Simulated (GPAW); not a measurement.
# carbon nanotube (4, 4); one C replaced by O: current against bias, fitted and tested on a withheld row

System: carbon nanotube (4, 4); one C replaced by O, 191 C and 1 O in the cell. Cell as run: a = 13.424, b = 13.424, c = 29.514 Å, angles 90.0, 90.0, 90.0°, 192 atoms. From the study “Ballistic transport through a carbon nanotube (4, 4); one C replaced by O, cheap and dear”.

Method: GPAW LCAO, PAW setups; Landauer transmission from Green's functions with principal layers (ASE), zero bias; GPAW LCAO, PAW setups; Landauer transmission from Green's functions with principal layers (ASE), zero bias (GPAW 26.7.0). Settings shared by all rows: szp(dzp) basis, PBE, grid spacing 0.18 Å, smearing width 0.1 eV, energies (-2, 2, 0.05) eV, broadening 0.0001 eV, 1×1×3 SCF mesh, 15 k-points along the leads, period 7.37854 Å, temperature 77 K, repeats 2. The geometry was built from estimated bond lengths and not relaxed, so the numbers describe this model structure. The currents use the zero-bias T(E) throughout, which holds only while the bias is small against the distance to the nearest feature.

Current through one cell, from the zero-bias transmission. not self-consistent under bias; the bias window is split evenly.

The table, with one value held back:

```csv
bias (V),current (μA)
0.1,9.1
0.2,18.3
0.5,?
1,102.2
1.5,165.7
2,222.8
```

**Question.** What current should the row at bias = 0.5 V hold? Fit a suitable law to the other rows.

**Law.** With a transmission fixed at zero bias and a window split evenly, the current is odd in the bias: the first term is the conductance and the next ones follow the change of the transmission across the window. In symbols, I = c1 V + c3 V³ + c5 V⁵, with current in μA.

**Fit.** Least squares on 5 rows gives c1 = 91.007, c3 = 13.216 and c5 = -2.0294.

```csv
bias (V),computed,fit,computed − fit
0.1,9.1,9.11,-0.01
0.2,18.3,18.31,-0.01
1,102.2,102.19,0.01
1.5,165.7,165.70,0.00
2,222.8,222.80,0.00
```

In this fit the linear term is a conductance of 1.17 G₀ (G₀ = 77.48 μS).

**Prediction.** At bias = 0.5 V the law predicts 47.09 μA. The computed value is 47.0 μA, 0.09 below the prediction (0.2 % of it). The row lies between fitted rows, so this is an interpolation.

The run (GPAW, transmission, PBE, LCAO, C191O, 192 atoms, k-mesh 1×1×3, basis szp(dzp), transverse mesh 1×1) took 24 min on 1 thread of Intel Xeon 6975P-C (Granite Rapids), shared host.

[Logs are printed without paths, hosts, clocks, repeated set-up lines and the standing remarks that a program may print on its own settings, such as how far it seeks lower states.]

[Hosts, paths, dates, database ids (printed as entryN), source tags and the programs' standing remarks are cut or masked in the printed files.]
